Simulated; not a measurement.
# Simulated STM of Ir(100)-p(2x2)-Sn surface alloy, part 2 of 3

Aim: Tersoff-Hamann images and vacuum spectra of Ir(100)-p(2x2)-Sn surface alloy.

Plane-wave DFT, PBEsol, built-in PAW (the session's first sound run).

So far, work function, upper face (eV): step 2 (relaxation) 5.03.

### Step 3. Band densities for the images

This step: plane-wave DFT, PBEsol, built-in PAW; Tersoff-Hamann images.

In the Tersoff-Hamann model the current follows the density of the states between the Fermi level and the bias, at the tip's place. That density is a faint tail, so the mesh is dense, empty bands are added and converged tightly, and narrow windows give the spectrum.

Contents of input.yaml:

```yaml
crystal:
  lattice:
    - [5.4305800795, 0.0, 0.0]
    - [0.0, 5.4305800795, 0.0]
    - [0.0, 0.0, 23.06]
  atoms:
    - { symbol: Ir, position: [0.25, 0.25, 0.3686036427] }
    - { symbol: Ir, position: [0.25, 0.75, 0.3686036427] }
    - { symbol: Ir, position: [0.75, 0.25, 0.3686036427] }
    - { symbol: Ir, position: [0.75, 0.75, 0.3686036427] }
    - { symbol: Ir, position: [0.0, 0.0, 0.4518647008] }
    - { symbol: Ir, position: [0.0, 0.5, 0.4518647008] }
    - { symbol: Ir, position: [0.5, 0.0, 0.4518647008] }
    - { symbol: Ir, position: [0.5, 0.5, 0.4518647008] }
    - { symbol: Ir, position: [0.2500406877, 0.2500406877, 0.5343547319] }
    - { symbol: Ir, position: [0.2500406877, 0.7499593123, 0.5343547319] }
    - { symbol: Ir, position: [0.7499593123, 0.2500406877, 0.5343547319] }
    - { symbol: Ir, position: [0.7499593123, 0.7499593123, 0.5343547319] }
    - { symbol: Ir, position: [0.0, 0.0, 0.6133762907] }
    - { symbol: Ir, position: [0.0, 0.5, 0.6143831344] }
    - { symbol: Ir, position: [0.5, 0.0, 0.6143831344] }
    - { symbol: Sn, position: [0.5, 0.5, 0.638478222] }
kpoints:
  mp_grid: { grid: [12, 12, 1] }
hamiltonian:
  xc: pbesol
scf:
  occupations: { method: fermi_dirac, width: 0.05 }
  convergence: { dr2_threshold: 1.0e-09 }
  n_extra_bands: 31
efield:
  axis: 3
  dipole_correction: true
  ramp_position: 0.97
  ramp_width: 0.06
output:
  band_densities:
    - { e_range: [-0.1, 0] }
    - { e_range: [-0.5, 0] }
    - { e_range: [-1.0, 0] }
    - { e_range: [0, 0.1] }
    - { e_range: [0, 0.5] }
    - { e_range: [0, 1.0] }
    - { e_range: [-2.0, -1.8] }
    - { e_range: [-1.8, -1.6] }
    - { e_range: [-1.6, -1.4] }
    - { e_range: [-1.4, -1.2] }
    - { e_range: [-1.2, -1.0] }
    - { e_range: [-1.0, -0.8] }
    - { e_range: [-0.8, -0.6] }
    - { e_range: [-0.6, -0.4] }
    - { e_range: [-0.4, -0.2] }
    - { e_range: [-0.2, 0.0] }
    - { e_range: [0.0, 0.2] }
    - { e_range: [0.2, 0.4] }
    - { e_range: [0.4, 0.6] }
    - { e_range: [0.6, 0.8] }
    - { e_range: [0.8, 1.0] }
    - { e_range: [1.0, 1.2] }
    - { e_range: [1.2, 1.4] }
    - { e_range: [1.4, 1.6] }
    - { e_range: [1.6, 1.8] }
    - { e_range: [1.8, 2.0] }
  band_residual_tolerance: 0.0001
  dos: { projected: true, e_range: [-5, 4] }
  write_potential: true
  write_density: true
  volumetric_format: npy
```

Run with:

```console
$ dft run input.yaml --threads 4 --pin off --max-ram 6144MiB --backend cpu --events-out ev --progress --plain --runs-dir out
```

Numbers of over 12 decimals in the logs are rounded to 6 here.

The program printed:

```text
[...]
Crystal: 16 atoms, lattice volume = 680.067 Å³
Basis set: ecut = 420 eV, 13281 PW (Γ)
Bands: 166, of which v1, the nominal top of the filled ones, is band 135 counted from 1 (134 counted from 0)
Symmetry: 8 space group operations
[...]
k-points: 28 of 144
[...]
SCF iter   1: F=—  HF=-182924.995547 eV  |F-HF|=—  |Δ(HF+E_count)|=         —  Δρ=8.85e-3  dr2=2.57e0  ethr=1.77e-3  p=0.109 e·Å  D=2.89e-2 V/Å  ΔV_dip=-0.67 eV  dr2_dipole=4.65e-6  V_vac-E_F(+/−)=4.65/5.32 eV  ⟨swp⟩=8.0  Hψ=19947  notcnv=0  defer=193
[...]
SCF iter  11: F=-182924.858016 eV  HF=-182924.858016 eV  |F-HF|=4.07e-10  |Δ(HF+E_count)|=   3.52e-9  Δρ=2.75e-7  dr2=9.83e-10  ethr=1.00e-12  p=0.098 e·Å  D=2.61e-2 V/Å  ΔV_dip=-0.60 eV  dr2_dipole=7.20e-15  V_vac-E_F(+/−)=5.04/5.64 eV  ⟨swp⟩=22.8  Hψ=20557  notcnv=0
SCF 1 converged in 11 iterations: F = -182924.858016 eV  dr2 = 9.83e-10
[...]
NSCF: frozen V_eff on 6 k-points
efield: sawtooth ramp at fractional position 0.9700 (kept from the solve that this one continues, or follows in the run), width 0.0600; the density the first Hamiltonian is built on has a dipole p = 0.098 e·Å; the dipole correction subtracts the counter field D = 2.61e-2 V/Å, which shifts the + side's vacuum level by -0.60 eV against the − side's; the planar-averaged density in the ramp window peaks in size at 2.4e-6 e/Å³
WARN: The output density's exchange-correlation potential varies sharply where the density is thin. Do not read a vacuum level from v_tot or v_xc, or from such a field of the output density. On a cell that repeats whose density bears no net charge and no dipole along the vacuum's axis use v_es (v_loc + v_h of the components); under efield.dipole_correction with no amplitude use v_es + v_field, which holds any externa [...]
SCF converged after 11 iterations
Free energy (F): -182924.858016 eV
[...]
Internal energy: -182924.696393 eV  (E = F + TS)
E sigma→0 (E₀):  -182924.777205 eV
Entropy (-TS):   -0.161623 eV (-10.101 meV/atom)
Fermi energy:    4.877108 eV
Dipole field:    D = 0.026093 V/Å  (p = 0.098063 e·Å, saw-weighted, corrected)
Work function:   Φ+ = 5.0407 eV   Φ− = 5.6424 eV
[...]
--- Band table (eV; the first three rows and the last of 28) ---
  k-point 0: bands = [... 131 lower, 5.0095, 5.2673, 5.4418, 5.4418, 5.5318, 5.7496, 5.7655, 5.7828, ... 27 higher]
  k-point 1: bands = [... 131 lower, 4.9698, 5.2488, 5.3171, 5.4563, 5.4934, 5.5890, 5.5948, 5.7382, ... 27 higher]
  k-point 2: bands = [... 131 lower, 4.9623, 5.2324, 5.2524, 5.3484, 5.4360, 5.4561, 5.5545, 5.5755, ... 27 higher]
  k-point 27: bands = [... 131 lower, 3.6663, 4.0212, 4.0212, 4.1373, 4.4284, 4.5143, 4.5836, 4.6934, ... 27 higher]
--- Band densities, each state counted as filled ---
  window                                       electrons  max residual (eV)  cut levels
  e_range: [-0.1, 0]                            1.777778             3.9e-6           0
  e_range: [-0.5, 0]                           10.638889             3.9e-6           0
  e_range: [-1, 0]                             20.750000             3.9e-6           0
  e_range: [0, 0.1]                             2.333333             1.5e-5           0
  e_range: [0, 0.5]                             8.375000             2.5e-5           0
  e_range: [0, 1]                              18.930556             3.4e-5           0
  e_range: [-2, -1.8]                           3.847222             1.6e-6           0
  e_range: [-1.8, -1.6]                         4.069444             1.3e-6           0
  e_range: [-1.6, -1.4]                         3.861111             1.5e-6           0
  e_range: [-1.4, -1.2]                         3.930556             1.4e-6           0
  e_range: [-1.2, -1]                           4.625000             1.6e-6           0
  e_range: [-1, -0.8]                           3.972222             1.6e-6           0
  e_range: [-0.8, -0.6]                         4.555556             1.4e-6           0
  e_range: [-0.6, -0.4]                         3.944444             1.6e-6           0
  e_range: [-0.4, -0.2]                         3.972222             1.7e-6           0
  e_range: [-0.2, 0]                            4.305556             3.9e-6           0
  e_range: [0, 0.2]                             3.791667             2.0e-5           0
  e_range: [0.2, 0.4]                           3.083333             2.4e-5           0
  e_range: [0.4, 0.6]                           3.375000             3.4e-5           0
  e_range: [0.6, 0.8]                           4.430556             3.4e-5           0
  e_range: [0.8, 1]                             4.250000             3.4e-5           0
  e_range: [1, 1.2]                             3.763889             3.5e-5           0
  e_range: [1.2, 1.4]                           1.944444             3.4e-5           0
  e_range: [1.4, 1.6]                           2.041667             2.7e-5           0
  e_range: [1.6, 1.8]                           0.861111             3.3e-5           0
  e_range: [1.8, 2]                             1.125000             3.2e-5           0
```

Wall time 3.2 min (4 threads of Arm Neoverse V2, shared host); peak memory 4.4 GiB; 12 min of CPU time.

Reading the cycles: dr2 is the Hartree energy of the density residual (eV), the measure of convergence; HF is the Harris–Foulkes estimate of the energy, which meets the free energy F at convergence.

This step gave:

```
energy at zero smearing        : -182924.7772 eV
work function, upper face      : 5.041 eV
work function, lower face      : 5.642 eV
dipole along the normal        : 0.09806 e·Å
decay constant at -0.1 V       : 1.214 Å⁻¹
decay constant at -0.5 V       : 1.267 Å⁻¹
decay constant at -1 V         : 1.283 Å⁻¹
decay constant at +0.1 V       : 1.284 Å⁻¹
decay constant at +0.5 V       : 1.249 Å⁻¹
decay constant at +1 V         : 1.219 Å⁻¹
step between the vacuum levels : -0.6017 eV
```

Tip height over the top atom over a1 and a2. Constant current at the density 7.274e-08 e/Å^3, sample bias +0.1 V.

Values in Å, 12 rows by 16 columns, each cell a mean:
```
4.83 4.84 4.86 4.90 4.95 4.99 5.03 5.05 5.06 5.05 5.02 4.99 4.93 4.89 4.86 4.84
4.87 4.87 4.89 4.92 4.96 4.99 5.03 5.05 5.05 5.04 5.02 4.99 4.95 4.91 4.89 4.87
4.92 4.93 4.94 4.95 4.98 5.00 5.03 5.04 5.05 5.04 5.02 5.00 4.97 4.95 4.93 4.93
4.99 4.99 4.99 5.00 5.01 5.02 5.04 5.05 5.06 5.05 5.04 5.02 5.01 5.00 4.99 4.99
5.04 5.04 5.03 5.03 5.04 5.04 5.05 5.06 5.07 5.06 5.05 5.04 5.03 5.03 5.03 5.04
5.06 5.06 5.05 5.05 5.05 5.06 5.06 5.07 5.07 5.07 5.06 5.05 5.05 5.05 5.05 5.06
5.05 5.05 5.04 5.04 5.04 5.05 5.06 5.07 5.07 5.06 5.06 5.05 5.04 5.04 5.04 5.05
5.01 5.01 5.01 5.01 5.02 5.03 5.05 5.06 5.06 5.05 5.04 5.03 5.02 5.01 5.01 5.01
4.96 4.96 4.96 4.97 4.99 5.01 5.03 5.05 5.05 5.04 5.03 5.01 4.98 4.97 4.96 4.96
4.89 4.89 4.91 4.93 4.96 5.00 5.02 5.04 5.05 5.04 5.02 4.99 4.95 4.92 4.90 4.89
4.84 4.85 4.87 4.90 4.95 4.99 5.03 5.05 5.06 5.05 5.02 4.99 4.94 4.90 4.87 4.85
4.82 4.83 4.86 4.89 4.95 4.99 5.03 5.05 5.06 5.05 5.02 4.99 4.93 4.89 4.85 4.83
```
Columns: a1 from 0 to 0.95; rows upwards: a2 from 0 to 0.95.

Tip height over the top atom over a1 and a2. Constant current at the density 1.100e-06 e/Å^3, sample bias +1 V.

Ten even steps from '0' (4.82 Å) to '9' (5.14 Å):
```
00012345566655432100
00012345666665432100
11122345666665432211
12223456677766543222
33334556777776554333
44445567788877655444
55556678889888766555
55666778999998776665
66667788999998877666
66667789999999877666
66667788999998877666
55666778999998776665
55556678889888766555
44445567788877655444
33334556777776554333
12223456677766543222
11122345666665432211
00012345666665432100
00012345566655432100
00011345566655431100
```
Columns: a1 from 0 to 0.95; rows upwards: a2 from 0 to 0.95.

Tip height over the top atom over a1 and a2. Constant current at the density 1.184e-05 e/Å^3, sample bias -0.1 V.

Values in Å, 12 rows by 16 columns, each cell a mean:
```
3.02 3.01 2.99 2.96 2.94 2.94 2.95 2.96 2.96 2.96 2.94 2.94 2.95 2.97 3.00 3.02
2.99 2.98 2.96 2.94 2.93 2.94 2.96 2.98 2.98 2.97 2.95 2.93 2.93 2.94 2.96 2.98
2.96 2.95 2.93 2.92 2.93 2.95 2.99 3.02 3.03 3.01 2.98 2.95 2.92 2.92 2.94 2.95
2.94 2.94 2.93 2.94 2.97 3.01 3.06 3.09 3.10 3.08 3.05 3.00 2.96 2.94 2.94 2.94
2.95 2.95 2.96 2.98 3.02 3.07 3.11 3.15 3.16 3.14 3.11 3.06 3.01 2.97 2.96 2.95
2.96 2.96 2.98 3.00 3.05 3.10 3.14 3.17 3.19 3.17 3.14 3.09 3.03 3.00 2.97 2.96
2.95 2.96 2.97 2.99 3.04 3.08 3.13 3.16 3.17 3.16 3.12 3.08 3.02 2.99 2.96 2.95
2.94 2.94 2.94 2.95 2.99 3.04 3.08 3.11 3.12 3.11 3.07 3.03 2.98 2.95 2.94 2.94
2.95 2.94 2.93 2.92 2.94 2.98 3.02 3.05 3.06 3.04 3.01 2.97 2.93 2.92 2.93 2.94
2.98 2.97 2.95 2.93 2.92 2.94 2.97 2.99 3.00 2.99 2.96 2.93 2.92 2.93 2.95 2.97
3.01 3.00 2.98 2.95 2.94 2.94 2.95 2.96 2.97 2.96 2.95 2.93 2.94 2.96 2.98 3.01
3.03 3.02 3.00 2.97 2.95 2.94 2.95 2.95 2.96 2.95 2.94 2.94 2.95 2.98 3.00 3.03
```
Columns: a1 from 0 to 0.95; rows upwards: a2 from 0 to 0.95.

Tip height over the top atom over a1 and a2. Constant current at the density 1.443e-04 e/Å^3, sample bias -1 V.

Values in Å, 12 rows by 16 columns, each cell a mean:
```
3.06 3.05 3.03 3.01 3.00 3.00 3.01 3.02 3.02 3.01 3.00 2.99 3.00 3.02 3.04 3.06
3.04 3.03 3.01 2.98 2.97 2.97 2.98 3.00 3.00 2.99 2.98 2.97 2.97 2.99 3.01 3.03
3.01 3.00 2.98 2.96 2.95 2.95 2.97 2.98 2.99 2.98 2.96 2.95 2.95 2.96 2.99 3.00
3.01 3.00 2.98 2.96 2.95 2.96 2.98 3.00 3.01 3.00 2.98 2.96 2.95 2.96 2.98 3.00
3.02 3.01 2.99 2.98 2.97 2.99 3.01 3.03 3.04 3.03 3.01 2.98 2.97 2.98 3.00 3.01
3.03 3.02 3.01 2.99 2.99 3.01 3.03 3.05 3.06 3.05 3.03 3.00 2.99 2.99 3.01 3.02
3.02 3.01 3.00 2.98 2.98 3.00 3.02 3.04 3.05 3.04 3.02 2.99 2.98 2.99 3.00 3.02
3.01 3.00 2.98 2.96 2.96 2.97 2.99 3.01 3.02 3.01 2.99 2.97 2.96 2.97 2.99 3.00
3.00 3.00 2.98 2.95 2.94 2.95 2.97 2.99 2.99 2.98 2.97 2.95 2.94 2.96 2.98 3.00
3.03 3.02 3.00 2.97 2.96 2.96 2.97 2.99 2.99 2.99 2.97 2.96 2.96 2.98 3.00 3.02
3.05 3.04 3.03 3.00 2.99 2.99 3.00 3.01 3.01 3.01 3.00 2.99 2.99 3.01 3.03 3.05
3.07 3.06 3.04 3.02 3.00 3.00 3.01 3.02 3.03 3.02 3.01 3.00 3.01 3.02 3.05 3.06
```
Columns: a1 from 0 to 0.95; rows upwards: a2 from 0 to 0.95.

Density over a1 and a2. Constant height 5 Å over the top atom, sample bias +0.5 V.

Values in units of 1e-7 e/Å³, 12 rows by 16 columns, each cell a mean:
```
2.9 3.0 3.1 3.4 3.9 4.3 4.7 5.0 5.1 5.0 4.6 4.2 3.7 3.4 3.1 2.9
3.2 3.2 3.4 3.6 4.0 4.4 4.8 5.1 5.2 5.0 4.7 4.3 3.9 3.6 3.3 3.2
3.6 3.7 3.8 4.0 4.3 4.7 5.0 5.3 5.4 5.2 5.0 4.6 4.2 3.9 3.7 3.6
4.3 4.3 4.4 4.5 4.8 5.1 5.4 5.7 5.7 5.6 5.4 5.1 4.7 4.5 4.4 4.3
4.8 4.8 4.9 5.0 5.2 5.5 5.8 6.0 6.1 6.0 5.7 5.5 5.1 5.0 4.9 4.8
5.1 5.1 5.1 5.2 5.5 5.7 6.0 6.2 6.2 6.1 5.9 5.7 5.4 5.2 5.1 5.1
4.9 5.0 5.0 5.1 5.4 5.6 5.9 6.1 6.2 6.1 5.8 5.6 5.3 5.1 5.0 5.0
4.5 4.5 4.6 4.7 5.0 5.3 5.6 5.8 5.9 5.8 5.5 5.2 4.9 4.7 4.6 4.5
3.9 3.9 4.0 4.2 4.5 4.9 5.2 5.4 5.5 5.4 5.1 4.8 4.4 4.2 4.0 3.9
3.3 3.4 3.5 3.7 4.1 4.5 4.9 5.1 5.2 5.1 4.8 4.4 4.0 3.7 3.5 3.3
3.0 3.0 3.2 3.5 3.9 4.3 4.7 5.0 5.1 5.0 4.7 4.3 3.8 3.4 3.2 3.0
2.8 2.9 3.1 3.4 3.8 4.3 4.7 5.0 5.1 4.9 4.6 4.2 3.7 3.3 3.0 2.9
```
Columns: a1 from 0 to 0.95; rows upwards: a2 from 0 to 0.95.

Table of local density of states 4 A over the top atom by energy, zero at the Fermi level; values in e/(Å³ eV):

```
energy (eV)  mean over the cell  over Sn (atom 16)  over Ir (atom 13)
      -1.90              2.2e-6             3.3e-6             1.9e-6
      -1.70              4.4e-6             6.4e-6             3.3e-6
      -1.50              1.1e-5             2.1e-5             6.1e-6
      -1.30              8.5e-6             1.3e-5             5.3e-6
      -1.10              1.9e-5             2.7e-5             1.0e-5
      -0.90              8.5e-6             1.2e-5             7.5e-6
      -0.70              1.3e-5             1.2e-5             1.6e-5
      -0.50              1.2e-5             9.0e-6             1.8e-5
      -0.30              1.2e-5             9.9e-6             1.2e-5
      -0.10              1.0e-5             1.1e-5             1.2e-5
      -0.05              1.1e-5             1.3e-5             1.1e-5
       0.05              9.5e-6             1.3e-5             5.7e-6
       0.10              9.8e-6             1.5e-5             5.2e-6
       0.30              1.2e-5             1.6e-5             8.0e-6
       0.50              1.7e-5             2.9e-5             8.3e-6
       0.70              1.4e-5             2.5e-5             9.6e-6
       0.90              1.0e-5             1.7e-5             8.1e-6
       1.10              1.8e-5             3.1e-5             1.5e-5
       1.30              2.4e-5             5.5e-5             1.4e-5
       1.50              4.1e-5             8.1e-5             1.8e-5
       1.70              3.0e-5             8.6e-5             7.2e-6
       1.90              4.9e-5             1.1e-4             2.2e-5
```

States from -1 to 0 eV. Table of planar mean of the window's density by height over the top atom:

```
height over the top atom (Å)  planar mean of the window's density (e/Å³)
                        1.50                                     0.00576
                        1.75                                     0.00321
                        2.00                                     0.00175
                        2.25                                      9.5e-4
                        2.50                                      5.1e-4
                        2.75                                      2.7e-4
                        3.00                                      1.4e-4
                        3.25                                      7.7e-5
                        3.50                                      4.1e-5
                        3.75                                      2.1e-5
                        4.00                                      1.1e-5
                        4.25                                      5.9e-6
                        4.50                                      3.1e-6
                        4.75                                      1.6e-6
                        5.00                                      8.5e-7
                        5.25                                      4.5e-7
                        5.50                                      2.3e-7
                        5.75                                      1.2e-7
                        6.00                                      6.5e-8
                        6.25                                      3.4e-8
                        6.50                                      1.8e-8
                        6.75                                      9.6e-9
```

Projected DOS per atom over height of the atomic layer and energy from the Fermi level. Layers: Ir4 Ir4 Ir4 Ir3 Sn from below.

Ten even steps from '_' (0.09 states/eV) to '@' (1.98 states/eV), each cell a mean:
```
________..
________::
__..____--
________--
........--
........--
------::..
******==..
**++++++..
**====**..
@@++==##::
%%==++##..
%%--++@@::
##====%%..
@@==--##::
%%----%%--
++----==..
##%%%%@@::
**####**::
==++**==::
++++++==..
++++++**::
```
Columns: height of the atomic layer (Å) from 8.5 to 14.7 (not evenly spaced); rows upwards: energy from the Fermi level (eV) from -4.97 to 3.92.

Band density in the ca plane at fractional y = 0.500, with atoms of Ir and Sn within 0.2 Å of it.

Ten steps, logarithmic in the rise over the least value, from '0' (0.00 × 1e-2 Å⁻³) to '9' (4.12 × 1e-2 Å⁻³), each cell a mean:
```
01122223689998631137999974210000000000000000
11233332368886422225888864210000000000000000
12344433235653222322456654210000000000000000
12344443234432123332235544311000000000000000
12344443357765323333233444321000000000000000
12233333479997422233323434321000000000000000
11222223589998511223323433421000000000000000
11233323589998521223323433321000000000000000
12334433468886422333233444321000000000000000
12344443345553223332234444321000000000000000
12344443234432122332345554210000000000000000
12234433346765322224677764210000000000000000
01223323578987521136999974210000000000000000
01112213699999631137999974210000000000000000
```
Columns run along c (16.0 Å, from fractional 0.28 to 0.97 of the cell), rows up along a (5.4 Å). Atoms in or near the plane, at fractional coordinates: Ir at (0.45, 0.00), Ir at (0.45, 0.50), Ir at (0.61, 0.00), Sn at (0.64, 0.50).

Band density in the ca plane at fractional y = 0.500, with atoms of Ir and Sn within 0.2 Å of it.

Values in Å⁻³, 8 rows by 16 columns, each cell a mean:
```
0.00 0.01 0.01 0.09 0.13 0.02 0.01 0.14 0.13 0.02 0.00 0.00 0.00 0.00 0.00 0.00
0.01 0.02 0.01 0.01 0.02 0.01 0.01 0.02 0.04 0.01 0.00 0.00 0.00 0.00 0.00 0.00
0.00 0.02 0.01 0.02 0.04 0.01 0.01 0.01 0.01 0.01 0.00 0.00 0.00 0.00 0.00 0.00
0.00 0.01 0.01 0.08 0.12 0.01 0.01 0.01 0.01 0.01 0.00 0.00 0.00 0.00 0.00 0.00
0.00 0.01 0.01 0.06 0.11 0.01 0.01 0.01 0.01 0.01 0.00 0.00 0.00 0.00 0.00 0.00
0.01 0.02 0.01 0.01 0.02 0.01 0.01 0.01 0.02 0.01 0.00 0.00 0.00 0.00 0.00 0.00
0.00 0.02 0.01 0.03 0.05 0.01 0.01 0.04 0.06 0.01 0.00 0.00 0.00 0.00 0.00 0.00
0.00 0.01 0.01 0.12 0.16 0.02 0.01 0.18 0.15 0.02 0.00 0.00 0.00 0.00 0.00 0.00
```
Columns run along c (16.0 Å, from fractional 0.28 to 0.97 of the cell), rows up along a (5.4 Å). Atoms in or near the plane, at fractional coordinates: Ir at (0.45, 0.00), Ir at (0.45, 0.50), Ir at (0.61, 0.00), Sn at (0.64, 0.50).

Band density in the ca plane at fractional y = 0.500, with atoms of Ir and Sn within 0.2 Å of it.

Ten steps, logarithmic in the rise over the least value, from '0' (0.00 Å⁻³) to '9' (0.53 Å⁻³), each cell a mean:
```
11223323578887521147998875321000000000000000
12234433357775322224788764310000000000000000
12344443234543223322466543210000000000000000
12345443223432123332234443210000000000000000
12344443245654323332223333211000000000000000
11233332467876422222222333321000000000000000
11222222588888521122212323321000000000000000
11233322578887521222212323321000000000000000
12334433357775322332222333321000000000000000
12344443234543223332233433210000000000000000
12345443223432123322345443210000000000000000
12344443346654223223577654210000000000000000
11233333468886422136898765310000000000000000
01222223588888520148999985321000000000000000
```
Columns run along c (16.0 Å, from fractional 0.28 to 0.97 of the cell), rows up along a (5.4 Å). Atoms in or near the plane, at fractional coordinates: Ir at (0.45, 0.00), Ir at (0.45, 0.50), Ir at (0.61, 0.00), Sn at (0.64, 0.50).

By hand: a state at energy E under a flat barrier decays with κ = 0.512 √(barrier in eV) Å⁻¹. For the window at +0.1 V the mean barrier is 5.04 − (+0.05) = 4.99 eV, so κ = 1.14 Å⁻¹ for states at the zone centre; the fit gives 1.28 Å⁻¹. It is larger, as for states with momentum along the surface, which decay faster.

Over the biases and setpoints the corrugation runs from 0.043 to 0.49 Å.

(Continued in part 3 of 3.)

[Logs are printed without paths, hosts, clocks, repeated set-up lines and the standing remarks that a program may print on its own settings, such as how far it seeks lower states.]

[Hosts, paths, dates, database ids (printed as entryN), source tags and the programs' standing remarks are cut or masked in the printed files.]
